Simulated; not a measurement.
**How many bands does the GW gap of InP (honeycomb monolayer) need?**

Aim: see how the G0W0 gap of InP (honeycomb monolayer) on PBEsol moves with empty bands and screening cutoff, and what each rung costs.

Main program and level: unnamed code; G0W0 on PBEsol, plane waves, PAW; PAW set soft_1.

Report form: the programs' logs are mostly left out.

**1. Starting point**

The cell holds 2 atoms: 1 In and 1 P. Its edges and angles: a = 4.172 Å, b = 4.172 Å, c = 24.200 Å, α = 90.0°, β = 90.0°, γ = 120.0°. Vacuum lies along c.

The structure was relaxed with PBEsol. The runs that relaxed it are not among those shown. The Coulomb interaction is cut off across the vacuum.

**2. 116 empty bands, screening to 27 eV**

G0W0 replaces the xc potential by the self-energy, built once from these orbitals. Only a window of levels is corrected, while the sums run over the empty bands that the input names. This step takes PAW set soft_1 files.

Input file input.yaml:

```yaml
crystal:
  lattice:
    - [4.1722798442, 0.0, 0.0]
    - [-2.0861399221, 3.6133003367, 0.0]
    - [0.0, 0.0, 24.2]
  atoms:
    - { symbol: In, position: [0.3333333333, 0.6666666667, 0.4901038385] }
    - { symbol: P, position: [0.6666666667, 0.3333333333, 0.5098961615] }
  periodic: [true, true, false]
kpoints:
  mp_grid: { grid: [6, 6, 1] }
hamiltonian:
  xc: pbesol
  pseudopotentials: { kind: paw, paw: { folder: soft_1 }, xc_functional: pbe }
scf:
  occupations: { method: fixed }
gw:
  n_empty_bands: 116
  ecut_chi: 27.0
  qp_bands: [v2, c2]
  qp_kpoints: band_edges
  screening: { model: contour_deformation }
```

Command:

```sh
> dft run input.yaml --threads 8 --pin off --max-ram 17510MiB --backend cpu --events-out ev --progress --plain --runs-dir out
```

The job ended after 13 s (8 threads of Arm Neoverse V1, shared host; peak memory 1.6 GiB).

Numbers from this step:

- bands summed: 125
- plane waves in the screening matrix: 111
- q-points in the mesh: 36
- G0W0 gap on the mesh: 2.280 eV
- k of the valence top: 0, 0, 0
- k of the conduction bottom: 0, 0, 0
- starting gap on the mesh: 1.164 eV
- Z at the valence top: 0.6973
- Z at the conduction bottom: 0.7151
- least direct G0W0 gap on the computed points: 2.280 eV

The gap on the mesh goes from 1.16 eV to 2.28 eV, a correction of +1.12 eV, though a band edge has moved to another state.

**3. 328 empty bands, screening to 54 eV**

Bands and screening cutoff are moved together, since each hides the error of the other.

Edit input.yaml of step 2 so:

```diff
@@ -17,4 +17,4 @@
 gw:
-  n_empty_bands: 116
-  ecut_chi: 27.0
+  n_empty_bands: 328
+  ecut_chi: 54.0
   qp_bands: [v2, c2]
```

It took 64 s on 8 threads; peak memory 4.8 GiB; 8.1 min of CPU time.

This step gave:

```yaml
bands_summed: 337
plane_waves_in_the_screening_matrix: 347
q_points_in_the_mesh: 36
g0w0_gap_on_the_mesh: 2.285 eV
k_of_the_valence_top: 0.3333, 0.3333, 0
k_of_the_conduction_bottom: 0, 0, 0
starting_gap_on_the_mesh: 1.164 eV
z_at_the_valence_top: 0.6662
z_at_the_conduction_bottom: 0.7094
least_direct_g0w0_gap_on_the_computed_points: 2.359 eV
```

Against the run with 6×6×1 mesh, 116 empty bands, screening to 27 eV, PAW set soft_1 files, the gap moves by +0.005 eV.

**4. 707 empty bands, screening to 90 eV**

Edit input.yaml of step 3 so:

```diff
@@ -16,5 +16,6 @@
   occupations: { method: fixed }
+  convergence: { dr2_threshold: 1.0e-10 }
 gw:
-  n_empty_bands: 328
-  ecut_chi: 54.0
+  n_empty_bands: 707
+  ecut_chi: 90.0
   qp_bands: [v2, c2]
```

The job ended after 5.5 min (8 threads; peak memory 14 GiB; 42 min of CPU time).

This step gave:

| Quantity | Value |
| --- | --- |
| bands summed | 716 |
| plane waves in the screening matrix | 739 |
| G0W0 gap on the mesh | 2.260 eV |
| k of the valence top | 0.3333, 0.3333, 0 |
| k of the conduction bottom | 0, 0, 0 |
| starting gap on the mesh | 1.164 eV |
| least direct G0W0 gap on the computed points | 2.396 eV |

Against the run with 6×6×1 mesh, 328 empty bands, screening to 54 eV, PAW set soft_1 files, the gap moves by −0.02 eV.

**5. Changing the k mesh: 3×3×1 mesh, 328 empty bands, screening to 54 eV, PAW set soft_1 files**

Only the mesh changes. It samples the long-range screening, which converges on its own terms. Bands and cutoff differ from the step before, so it is read against an earlier run that matches them.

Edit input.yaml of step 4 so:

```diff
@@ -10,3 +10,3 @@
 kpoints:
-  mp_grid: { grid: [6, 6, 1] }
+  mp_grid: { grid: [3, 3, 1] }
 hamiltonian:
@@ -16,6 +16,5 @@
   occupations: { method: fixed }
-  convergence: { dr2_threshold: 1.0e-10 }
 gw:
-  n_empty_bands: 707
-  ecut_chi: 90.0
+  n_empty_bands: 328
+  ecut_chi: 54.0
   qp_bands: [v2, c2]
```

Wall time 19 s (8 threads); peak memory 2.2 GiB; 2.2 min of CPU time.

This step gave:

| Item | Value |
| --- | --- |
| bands summed | 337 |
| plane waves in the screening matrix | 347 |
| G0W0 gap on the mesh | 1.882 eV |
| k of the valence top | 0.3333, 0.3333, 0 |
| k of the conduction bottom | 0, 0, 0 |
| starting gap on the mesh | 1.140 eV |
| least direct G0W0 gap on the computed points | 1.973 eV |

Against the run with 6×6×1 mesh, 328 empty bands, screening to 54 eV, PAW set soft_1 files, the gap moves by −0.40 eV, while the start moved by −0.02 eV.

**6. The runs together**

Times are wall times on 8 threads of Arm Neoverse V1, shared host, good to a factor of about two.

| mesh | files | frequency | bands summed | cutoff (eV) | start (eV) | G0W0 (eV) | time | host memory (GiB) |
| --- | --- | --- | --- | --- | --- | --- | --- | --- |
| 6×6×1 | PAW set soft_1 | contour deformation | 125 | 27 | 1.164 | 2.280 | 13 s | 1.6 |
| 6×6×1 | PAW set soft_1 | contour deformation | 337 | 54 | 1.164 | 2.285 | 64 s | 4.8 |
| 6×6×1 | PAW set soft_1 | contour deformation | 716 | 90 | 1.164 | 2.260 | 5.5 min | 14 |
| 3×3×1 | PAW set soft_1 | contour deformation | 337 | 54 | 1.140 | 1.882 | 19 s | 2.2 |

The parts of the quasiparticle energy at the two band edges (eV; QP = start + Σx + Σc − Vxc):

```csv
run,edge,start,Σx,Σc,Vxc,Z,QP
125 bands,valence top,-5.39,-16.74,1.71,-15.01,0.70,-5.42
125 bands,conduction bottom,-4.05,-9.69,-2.90,-13.50,0.72,-3.15
337 bands,valence top,-5.22,-14.33,1.55,-12.34,0.67,-5.66
337 bands,conduction bottom,-4.05,-9.69,-3.13,-13.50,0.71,-3.37
716 bands,valence top,-5.22,-14.33,1.39,-12.34,0.66,-5.82
716 bands,conduction bottom,-4.05,-9.69,-3.31,-13.50,0.71,-3.56
```

 Where G0W0 reorders the edges (125 bands), the two states listed lie further apart at the start than the starting gap.

**7. Summary of results**

```
125 bands, 27 eV : 2.280 eV
337 bands, 54 eV : 2.285 eV
716 bands, 90 eV : 2.260 eV
mesh and start   : 6×6×1, PBEsol
```

In words: From 125 to 716 bands the gap moves by −0.02 eV while the time grows 26-fold. The gap turns back along the series, so no limit is drawn from it. On the 3×3×1 mesh in place of 6×6×1 the gap differs by −0.40 eV, of which −0.02 eV is already in the start. The mesh in the plane is coarse for a sheet; gap and any exciton binding can still move on denser ones. The many-body steps are scalar-relativistic: spin-orbit coupling is not in them.

[Paths, hosts, dates, memory and timing lines, banners, echoed tables and standing remarks are left out of the program output.]

[Logs are printed without paths, hosts, clocks, repeated set-up lines and the standing remarks that a program may print on its own settings, such as how far it seeks lower states.]

[Runs of the session that timed out or met a known fault of the program may be left out.]

[Cells called generated may have been cut or substituted from an entry of the Crystallography Open Database or the Materials Project.]

[Hosts, paths, dates, database ids (printed as entryN), source tags and the programs' standing remarks are cut or masked in the printed files.]
